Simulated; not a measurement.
# The stack of Ti2CO2 MXene under 2H-CrS2, upper layer turned by 180° under a gate, part 2 of 3

Aim: charge, voltage and capacitance of the stack of Ti2CO2 MXene under 2H-CrS2, upper layer turned by 180° in a field-effect set-up.

Plane-wave DFT, PBE-D3(BJ), built-in PAW.

So far. Step 2 (Relaxing the slab): The lattice constant a goes from 3.070 to 3.010 Å.

## 3. Gated layer, added electrons 0, start network

The slab is cut off from its images along the normal. A charged sheet stands for each gate, the layer takes the opposite charge, and a barrier ahead of the sheet keeps electrons from leaking to it. The uncharged case sets the zero; a dense mesh is needed because few carriers fill a small part of the zone.

The cell differs from the one that the last finished run ended in (c 52.230 → 50.788 Å).

File input.yaml:

```yaml
crystal:
  lattice:
    - [3.0099223323, 0.0, 0.0]
    - [-1.5049611662, 2.6066692032, 0.0]
    - [0.0, 0.0, 50.7879670538]
  atoms:
    - { symbol: O, position: [0.3333333333, 0.6666666667, 0.399700976] }
    - { symbol: Ti, position: [0.6666666667, 0.3333333333, 0.4177045785] }
    - { symbol: C, position: [0.0, 0.0, 0.4433210192] }
    - { symbol: Ti, position: [0.3333333333, 0.6666666667, 0.468901746] }
    - { symbol: O, position: [0.6666666667, 0.3333333333, 0.4868873235] }
    - { symbol: S, position: [0.0, 0.0, 0.5423968496] }
    - { symbol: Cr, position: [0.3333333333, 0.6666666667, 0.5713033769] }
    - { symbol: S, position: [0.0, 0.0, 0.600299024] }
  periodic: [true, true, false]
  symmetry: { detect: true }
kpoints:
  mp_grid: { grid: [42, 42, 1] }
  band_path:
    path: [[0, 0, 0], [0.5, 0, 0], [0.33333333, 0.33333333, 0], [0, 0, 0]]
    npoints: 16
hamiltonian:
  xc: pbe
  dispersion: d3bj
scf:
  occupations: { method: fermi_dirac, width: 0.05 }
  convergence: { dr2_threshold: 1.0e-10 }
output:
  forces: true
  eigenvalues: true
  dos: { projected: true, e_range: [-3, 3], de: 0.01 }
  write_potential: true
  write_density: true
  volumetric_format: npy
  elf: true
external_charges:
  - { charge: 0, barrier: 10, axis: 3, height: 34.988, sigma: 0.25 }
```

On the command line:

```sh
$ dft run input.yaml --threads 8 --pin off --max-ram 12288MiB --backend cpu --events-out ev --progress --plain --runs-dir out
```

Numbers of over 12 decimals in the logs are rounded to 6 here.

The program printed:

```text
[...]
Crystal: 8 atoms, lattice volume = 398.476 Å³
Basis set: ecut = 420 eV, 7513 PW (Γ), exchange–correlation on 48×48×720 points (8 copies of the dense FFT grid, shifted against one another)
Bands: 41, of which v1, the nominal top of the filled ones, is band 33 counted from 1 (32 counted from 0)
Symmetry: 6 space group operations
[...]
k-points: 169 of 1764 (time reversal used)
[...]
SCF iter   1: F=—  HF=-11576.624652 eV  |F-HF|=—  |Δ(HF+E_count)|=         —  Δρ=4.71e-3  dr2=7.98e-1  ethr=1.77e-3  ⟨swp⟩=11.2  Hψ=45547  notcnv=0
[...]
SCF iter  21: F=-11576.565110 eV  HF=-11576.565110 eV  |F-HF|=1.13e-9  |Δ(HF+E_count)|=  1.26e-10  Δρ=8.71e-8  dr2=2.27e-11  ethr=1.00e-12  ⟨swp⟩=21.9  Hψ=57008  notcnv=0
SCF 1 converged in 21 iterations: F = -11576.565110 eV  dr2 = 2.27e-11
[...]
NSCF: frozen V_eff on 49 k-points
[...]
SCF converged after 21 iterations
Free energy (F): -11576.565110 eV
[...]
Internal energy: -11576.563649 eV  (E = F + TS)
E sigma→0 (E₀):  -11576.564380 eV
Entropy (-TS):   -0.001461 eV (-0.183 meV/atom)
Fermi energy:    -5.681806 eV
[...]
--- Forces (eV/Å), atoms and charges each counted from 1 ---
  atom   1  O      0.00000000    -0.00000000     0.00180239
  atom   2  Ti     0.00000000    -0.00000000    -0.00162035
  atom   3  C      0.00000000     0.00000000     0.00099661
  atom   4  Ti    -0.00000000     0.00000000    -0.00007269
  atom   5  O      0.00000000     0.00000000    -0.00115614
  atom   6  S     -0.00000000    -0.00000000     0.00143551
  atom   7  Cr    -0.00000000     0.00000000     0.00010433
  atom   8  S     -0.00000000    -0.00000000    -0.00171558
  external charge   1     0.00000000     0.00000000     0.00022616
  max |Σ_I F_I| component, the external charges' with the atoms': 2.52e-7 eV/Å
--- Band table (eV; the first three rows and the last of 169) ---
  k-point 0: bands = [... 29 lower, -6.8639, -5.8960, -5.8428, -5.8428, -5.1644, -5.1644, -4.3309, -4.3309, ... 4 higher]
  k-point 1: bands = [... 29 lower, -6.8379, -5.9381, -5.9056, -5.8979, -5.1118, -5.1009, -4.3866, -4.3296, ... 4 higher]
  k-point 2: bands = [... 29 lower, -6.7865, -6.1596, -6.0493, -5.9071, -5.0218, -4.9567, -4.4373, -4.3239, ... 4 higher]
  k-point 168: bands = [... 29 lower, -8.7312, -8.6923, -7.6475, -5.8321, -4.8373, -4.6336, -4.2212, -4.1983, ... 4 higher]
```

The job ended after 1.8 min (8 threads of Intel Xeon Platinum 8259CL at 2.50GHz (Skylake/Cascade Lake), shared host; peak memory 2.5 GiB).

Reading the cycles: dr2 is the Hartree energy of the density residual (eV), the measure of convergence; HF is the Harris–Foulkes estimate of the energy, which meets the free energy F at convergence.

Numbers from this step:

```
energy at zero smearing                                                             : -11576.5644 eV
gap along the path                                                                  : 0.3096 eV
smallest direct gap along the path                                                  : 0.6783 eV
gap, the smaller of path and mesh                                                   : 0.3096 eV
potential beyond the upper barrier and gate, less the barrier, from the Fermi level : 5.659 eV
```

Running mean over a fixed 2.7 Å (it still follows the layers) of the planar mean; beyond a gate it holds the 10 eV model barrier. Table of electron's electrostatic potential energy less the Fermi level by z:

```csv
z (Å),electron's electrostatic potential energy less the Fermi level (eV)
4,5.70
6,5.70
8,5.70
10,5.70
12,5.70
14,5.70
16,5.70
18,5.62
20,-3.60
22,-9.47
24,-8.88
26,0.0637
28,-7.99
30,-8.12
32,2.69
34,7.00
36,14.4
38,15.7
40,15.7
42,15.7
44,15.7
46,15.7
```

The density of states has structure finer than the step of the table below, so its rows give means over 0.2 eV, whole bins alone (the curve runs from -3 to 2.14 eV). Peaks (eV: height): -2.13: 15.4, 1.29: 9.62, 1.39: 13.4, 1.44: 15.9, 1.48: 19.5, 1.60: 16.3, 1.71: 14.2.

Table of density of states by energy, zero at the Fermi level of the run, which the smearing sets inside the gap; means over each step:

energy (eV), density of states (states/eV a cell) and a bar:
```
     -2.8        4.6 ############
     -2.6        3.8 ##########
     -2.4        3.9 ##########
     -2.2        6.1 ################
     -2.0        5.1 #############
     -1.8        8.4 ######################
     -1.6        4.9 #############
     -1.4        4.1 ###########
     -1.2        3.1 ########
     -1.0        2.5 ######
     -0.8        3.3 #########
     -0.6        3.3 ########
     -0.4        2.3 ######
     -0.2        1.2 ###
      0.0        0.0 
      0.2        0.9 ##
      0.4        2.0 #####
      0.6        4.1 ###########
      0.8        2.5 #######
      1.0        2.3 ######
      1.2        5.9 ################
      1.4       11.1 #############################
      1.6       11.5 ##############################
      1.8        7.7 ####################
      2.0        6.9 ##################
```

Projected DOS per atom over height of the atomic layer and energy from the Fermi level. Layers: O Ti C Ti O S Cr S from below.

Values in states/eV, 22 rows by 8 columns, each cell a mean:
```
0.08 0.86 0.16 0.96 0.09 0.89 2.35 0.92
0.19 2.34 0.15 2.30 0.18 0.50 1.49 0.52
0.31 4.19 0.29 4.21 0.31 0.51 2.42 0.59
0.07 1.14 0.09 1.15 0.07 0.74 4.36 0.77
0.05 0.38 0.05 0.38 0.05 0.18 2.18 0.18
0.10 0.75 0.12 0.78 0.10 0.02 0.37 0.02
0.26 1.59 0.18 1.64 0.26 0.01 0.01 0.00
0.22 0.71 0.08 0.73 0.22 0.00 0.01 0.00
0.08 0.21 0.01 0.22 0.08 0.00 0.00 0.00
0.00 0.00 0.01 0.00 0.00 0.01 0.10 0.01
0.03 0.02 0.08 0.02 0.03 0.22 1.47 0.16
0.02 0.04 0.09 0.04 0.03 0.32 2.10 0.29
0.03 0.06 0.12 0.06 0.03 0.37 2.33 0.35
0.16 0.11 0.38 0.10 0.17 0.38 0.61 0.46
0.22 0.16 0.52 0.17 0.22 0.87 0.55 0.89
0.19 0.21 0.53 0.22 0.19 1.00 0.73 0.99
0.31 0.41 1.22 0.43 0.33 1.58 1.43 1.65
0.30 0.36 1.03 0.38 0.26 0.99 1.51 1.01
0.53 0.45 1.58 0.48 0.49 0.61 0.90 0.62
0.29 0.32 0.92 0.33 0.28 0.48 0.72 0.48
0.24 0.29 0.76 0.30 0.23 0.57 0.91 0.57
0.40 0.34 0.81 0.33 0.33 0.74 1.19 0.73
```
Columns: height of the atomic layer (Å) from 20.3 to 30.5 (not evenly spaced); rows upwards: energy from the Fermi level (eV) from -2.98 to 2.12.

The electronic bands at the labelled points (eV, zero at the Fermi level of the run, which the smearing sets inside the gap):

```csv
point,band 30,band 31,band 32,band 33,band 34,band 35,band 36,band 37
Γ,-1.18,-0.21,-0.16,-0.16,0.52,0.52,1.35,1.35
halfway,-1.63,-1.57,-1.44,-0.75,0.44,1.35,1.45,1.67
M,-1.79,-1.68,-1.03,-0.92,0.16,1.10,1.44,1.45
halfway,-2.64,-2.35,-1.86,-0.41,0.73,1.09,1.47,1.68
K,-3.05,-3.01,-1.97,-0.15,0.84,1.05,1.46,1.48
halfway,-2.06,-1.74,-1.21,-0.73,0.65,1.29,1.52,1.56
Γ,-1.18,-0.21,-0.16,-0.16,0.52,0.52,1.35,1.35
```

Electrostatic potential energy in the ca plane at fractional y = 0.667, with atoms of O and Ti and Cr within 0.2 Å of it. With pseudopotentials it is smooth inside the atoms' cores, unlike the true potential.

Ten even steps from '0' (-46 eV) to '9' (10 eV), each cell a mean:
```
65445666766677788776556777665577888888888999
65445666766677788775556777665577888888888999
76556676654567788776666555666677888888888999
34667776311257778777765101467778888888888999
00577775100036778877762000267778888888888999
00577775100036778877762000267778888888888999
23667776310256778777764101467778888888888999
66556676644567788776666545666677888888888999
```
Columns run along c (16.0 Å, from fractional 0.40 to 0.71 of the cell; values clipped at the 3rd and 97th percentile), rows up along a (3.0 Å). Atoms in or near the plane, at fractional coordinates: O at (0.40, 0.33), Ti at (0.47, 0.33), Cr at (0.57, 0.33).

ELF in the ca plane at fractional y = 0.667, with atoms of O and Ti and Cr within 0.2 Å of it. It is the smooth field of the valence electrons, not physical close to the nuclei.

Ten even steps from '0' (0.00) to '9' (0.90), each cell a mean:
```
00000000000000001111123787412576301688875224
00000000000000000101223787413676301688875324
00000000000000125642113664111244201467763112
00000000000001368987312332465311000134432563
00000000000001479768621112634610000001215997
00000000000001479758621112623610000001216997
00000000000001368987412322566310000123423674
00000000000000135753113664121234101467762112
```
Columns run along c (16.0 Å, from fractional 0.27 to 0.59 of the cell), rows up along a (3.0 Å). Atoms in or near the plane, at fractional coordinates: O at (0.40, 0.33), Ti at (0.47, 0.33), Cr at (0.57, 0.33).

Valence density in the ca plane at fractional y = 0.667, with atoms of O and Ti and Cr within 0.2 Å of it. It is the smooth field of the valence electrons, not physical close to the nuclei.

Ten steps, logarithmic in the rise over the least value, from '0' (0 e/Å³) to '9' (17 e/Å³), each cell a mean:
```
00000012232232212222100122332212233321000000
00000012333332212232100122332212233321000000
00000122222222222222100012222222222210000000
00002454321112366521000011223566322110000000
00013677421112588741000001124898521100000000
00013677421112588741000001125899521100000000
00002465321112467521000001223676322110000000
00001233222222233221100012222233222210000000
```
Columns run along c (16.0 Å, from fractional 0.36 to 0.67 of the cell), rows up along a (3.0 Å). Atoms in or near the plane, at fractional coordinates: O at (0.40, 0.33), Ti at (0.47, 0.33), Cr at (0.57, 0.33).

The gap, the smaller of path and mesh, is 0.310 eV.

## 4. Gated layer, added electrons 0.5×10¹³ per cm²

Edit input.yaml of step 3 so:

```diff
@@ -16,2 +16,3 @@
   symmetry: { detect: true }
+total_charge: -0.003923
 kpoints:
@@ -30,3 +31,2 @@
   eigenvalues: true
-  dos: { projected: true, e_range: [-3, 3], de: 0.01 }
   write_potential: true
@@ -34,4 +34,4 @@
   volumetric_format: npy
-  elf: true
 external_charges:
   - { charge: 0, barrier: 10, axis: 3, height: 34.988, sigma: 0.25 }
+  - { charge: 0.003923, axis: 3, height: 36.488, sigma: 0.5 }
```

The program printed:

```text
[...]
Crystal: 8 atoms, lattice volume = 398.476 Å³
Basis set: ecut = 420 eV, 7513 PW (Γ), exchange–correlation on 48×48×720 points (8 copies of the dense FFT grid, shifted against one another)
Bands: 42, of which v1, the nominal top of the filled ones, is band 33 counted from 1 (32 counted from 0)
Symmetry: 6 space group operations
[...]
k-points: 169 of 1764 (time reversal used)
[...]
SCF iter   1: F=—  HF=-11590.116570 eV  |F-HF|=—  |Δ(HF+E_count)|=         —  Δρ=1.27e-1  dr2=3.29e2  ethr=3.10e-3  ⟨swp⟩=12.1  Hψ=49177  notcnv=0
[...]
SCF iter  25: F=-11576.586347 eV  HF=-11576.586347 eV  |F-HF|=1.05e-9  |Δ(HF+E_count)|=   2.90e-9  Δρ=1.14e-7  dr2=7.19e-11  ethr=1.00e-12  ⟨swp⟩=42.1  Hψ=105562  notcnv=0
SCF 1 converged in 25 iterations: F = -11576.586347 eV  dr2 = 7.19e-11
[...]
SCF converged after 25 iterations
Free energy (F): -11576.586347 eV
[...]
Internal energy: -11576.585015 eV  (E = F + TS)
E sigma→0 (E₀):  -11576.585681 eV
Entropy (-TS):   -0.001331 eV (-0.166 meV/atom)
Fermi energy:    -5.407525 eV
[...]
--- Forces (eV/Å), atoms and charges each counted from 1 ---
  atom   1  O      0.00000000    -0.00000000     0.00027987
  atom   2  Ti     0.00000000    -0.00000000    -0.00047475
  atom   3  C      0.00000000     0.00000000     0.00554018
  atom   4  Ti    -0.00000000     0.00000000    -0.01696211
  atom   5  O     -0.00000000     0.00000000     0.01195504
  atom   6  S     -0.00000000    -0.00000000    -0.00183049
  atom   7  Cr    -0.00000000     0.00000000     0.00821260
  atom   8  S     -0.00000000    -0.00000000    -0.00679344
  external charge   1     0.00000000     0.00000000     0.00025134
  external charge   2     0.00000000     0.00000000    -0.00017737
  max |Σ_I F_I| component, the external charges' with the atoms': 8.64e-7 eV/Å
--- Band table (eV; the first three rows and the last of 169) ---
  k-point 0: bands = [... 29 lower, -6.6276, -5.6961, -5.5949, -5.5949, -4.9164, -4.9164, -4.0828, -4.0828, ... 5 higher]
  k-point 1: bands = [... 29 lower, -6.6064, -5.7018, -5.6865, -5.6577, -4.8638, -4.8529, -4.1388, -4.0816, ... 5 higher]
  k-point 2: bands = [... 29 lower, -6.5600, -5.9119, -5.8014, -5.7069, -4.7739, -4.7087, -4.1894, -4.0758, ... 5 higher]
  k-point 168: bands = [... 29 lower, -8.4858, -8.4439, -7.4518, -5.6340, -4.6392, -4.3857, -3.9750, -3.9491, ... 5 higher]
```

It took 3.3 min on 8 threads; peak memory 2.5 GiB.

Numbers from this step:

- energy at zero smearing: -11576.5857 eV
- potential beyond the upper barrier and gate, less the barrier, from the Fermi level: 5.135 eV

The electronic bands at the labelled points (eV, zero at the Fermi level):

```csv
point,band 30,band 31,band 32,band 33,band 34,band 35,band 36,band 37
Γ,-1.22,-0.29,-0.19,-0.19,0.49,0.49,1.32,1.32
halfway,-1.68,-1.60,-1.50,-0.83,0.42,1.32,1.38,1.64
M,-1.86,-1.70,-1.10,-1.00,0.13,1.02,1.36,1.42
halfway,-2.67,-2.38,-1.93,-0.48,0.71,1.01,1.44,1.61
K,-3.08,-3.04,-2.04,-0.23,0.77,1.02,1.43,1.46
halfway,-2.13,-1.76,-1.29,-0.81,0.62,1.22,1.47,1.50
Γ,-1.22,-0.29,-0.19,-0.19,0.49,0.49,1.32,1.32
```

Against the uncharged case this takes +0.52 V.

## 5. Gated layer, added electrons -0.5×10¹³ per cm²

Edit input.yaml of step 4 so:

```diff
@@ -16,3 +16,3 @@
   symmetry: { detect: true }
-total_charge: -0.003923
+total_charge: 0.003923
 kpoints:
@@ -36,2 +36,2 @@
   - { charge: 0, barrier: 10, axis: 3, height: 34.988, sigma: 0.25 }
-  - { charge: 0.003923, axis: 3, height: 36.488, sigma: 0.5 }
+  - { charge: -0.003923, axis: 3, height: 36.488, sigma: 0.5 }
```

The program printed:

```text
[...]
Crystal: 8 atoms, lattice volume = 398.476 Å³
Basis set: ecut = 420 eV, 7513 PW (Γ), exchange–correlation on 48×48×720 points (8 copies of the dense FFT grid, shifted against one another)
Bands: 41, of which v1, the nominal top of the filled ones, is band 33 counted from 1 (32 counted from 0)
Symmetry: 6 space group operations
[...]
k-points: 169 of 1764 (time reversal used)
[...]
--- Band table (eV; the first three rows and the last of 169) ---
  k-point 0: bands = [... 29 lower, -7.0928, -6.1074, -6.0783, -6.0783, -5.4000, -5.4000, -4.5665, -4.5665, ... 4 higher]
  k-point 1: bands = [... 29 lower, -7.0634, -6.1733, -6.1411, -6.1097, -5.3474, -5.3365, -4.6222, -4.5652, ... 4 higher]
  k-point 2: bands = [... 29 lower, -7.0093, -6.3950, -6.2848, -6.1187, -5.2574, -5.1923, -4.6728, -4.5594, ... 4 higher]
  k-point 168: bands = [... 29 lower, -8.9656, -8.9281, -7.8560, -6.0443, -5.0494, -4.8692, -4.4560, -4.4344, ... 4 higher]
[key lines of the parts left out:]
SCF converged after 29 iterations
Free energy (F): -11576.541994 eV
Fermi energy:    -5.934726 eV
```

Run time: 4 min. Hardware: 8 threads; peak memory 2.5 GiB.

Against the uncharged case this takes -0.49 V.

## 6. Gated layer, added electrons 2×10¹³ per cm²

Edit input.yaml of step 5 so:

```diff
@@ -16,3 +16,3 @@
   symmetry: { detect: true }
-total_charge: 0.003923
+total_charge: -0.015692
 kpoints:
@@ -36,2 +36,2 @@
   - { charge: 0, barrier: 10, axis: 3, height: 34.988, sigma: 0.25 }
-  - { charge: -0.003923, axis: 3, height: 36.488, sigma: 0.5 }
+  - { charge: 0.015692, axis: 3, height: 36.488, sigma: 0.5 }
```

The program printed:

```text
[...]
Crystal: 8 atoms, lattice volume = 398.476 Å³
Basis set: ecut = 420 eV, 7513 PW (Γ), exchange–correlation on 48×48×720 points (8 copies of the dense FFT grid, shifted against one another)
Bands: 42, of which v1, the nominal top of the filled ones, is band 33 counted from 1 (32 counted from 0)
Symmetry: 6 space group operations
[...]
k-points: 169 of 1764 (time reversal used)
[...]
--- Band table (eV; the first three rows and the last of 169) ---
  k-point 0: bands = [... 29 lower, -5.8799, -5.1490, -4.7898, -4.7898, -4.1097, -4.1097, -3.2760, -3.2760, ... 5 higher]
  k-point 1: bands = [... 29 lower, -5.8672, -5.1519, -4.8841, -4.8525, -4.0573, -4.0463, -3.3330, -3.2747, ... 5 higher]
  k-point 2: bands = [... 29 lower, -5.8337, -5.1646, -5.1013, -4.9959, -3.9678, -3.9024, -3.3835, -3.2688, ... 5 higher]
  k-point 168: bands = [... 29 lower, -7.6942, -7.6349, -6.9303, -5.1114, -4.1165, -3.5793, -3.1781, -3.1359, ... 5 higher]
[key lines of the parts left out:]
SCF converged after 31 iterations
Free energy (F): -11576.637627 eV
Fermi energy:    -4.541534 eV
```

Wall time 4.2 min (8 threads); peak memory 2.5 GiB.

Against the uncharged case this takes +2.21 V.

## 7. Gated layer, added electrons -2×10¹³ per cm²

Edit input.yaml of step 6 so:

```diff
@@ -16,3 +16,3 @@
   symmetry: { detect: true }
-total_charge: -0.015692
+total_charge: 0.015692
 kpoints:
@@ -36,2 +36,2 @@
   - { charge: 0, barrier: 10, axis: 3, height: 34.988, sigma: 0.25 }
-  - { charge: 0.015692, axis: 3, height: 36.488, sigma: 0.5 }
+  - { charge: -0.015692, axis: 3, height: 36.488, sigma: 0.5 }
```

The program printed:

```text
[...]
Crystal: 8 atoms, lattice volume = 398.476 Å³
Basis set: ecut = 420 eV, 7513 PW (Γ), exchange–correlation on 48×48×720 points (8 copies of the dense FFT grid, shifted against one another)
Bands: 41, of which v1, the nominal top of the filled ones, is band 33 counted from 1 (32 counted from 0)
Symmetry: 6 space group operations
[...]
k-points: 169 of 1764 (time reversal used)
[...]
--- Band table (eV; the first three rows and the last of 169) ---
  k-point 0: bands = [... 29 lower, -7.7695, -6.7679, -6.7679, -6.7610, -6.0897, -6.0897, -5.2561, -5.2561, ... 4 higher]
  k-point 1: bands = [... 29 lower, -7.7344, -6.8628, -6.8308, -6.7636, -6.0370, -6.0262, -5.3117, -5.2548, ... 4 higher]
  k-point 2: bands = [... 29 lower, -7.6761, -7.0845, -6.9745, -6.7726, -5.9470, -5.8819, -5.3623, -5.2491, ... 4 higher]
  k-point 168: bands = [... 29 lower, -9.6538, -9.6180, -8.5028, -6.7036, -5.7086, -5.5588, -5.1446, -5.1247, ... 4 higher]
[key lines of the parts left out:]
SCF converged after 28 iterations
Free energy (F): -11576.462070 eV
Fermi energy:    -6.649974 eV
```

Elapsed: 3.8 min, on 8 threads; peak memory 2.5 GiB.

Against the uncharged case this takes -1.90 V.

[end of part 2 of 3]

[Logs are printed without paths, hosts, clocks, repeated set-up lines and the standing remarks that a program may print on its own settings, such as how far it seeks lower states.]

[Hosts, paths, dates, database ids (printed as entryN), source tags and the programs' standing remarks are cut or masked in the printed files.]

[Maps of the electrostatic potential energy from the program leave out the sawtooth potential of an applied field or a dipole correction, so their vacuum need not be flat; planar profiles and work functions include it.]
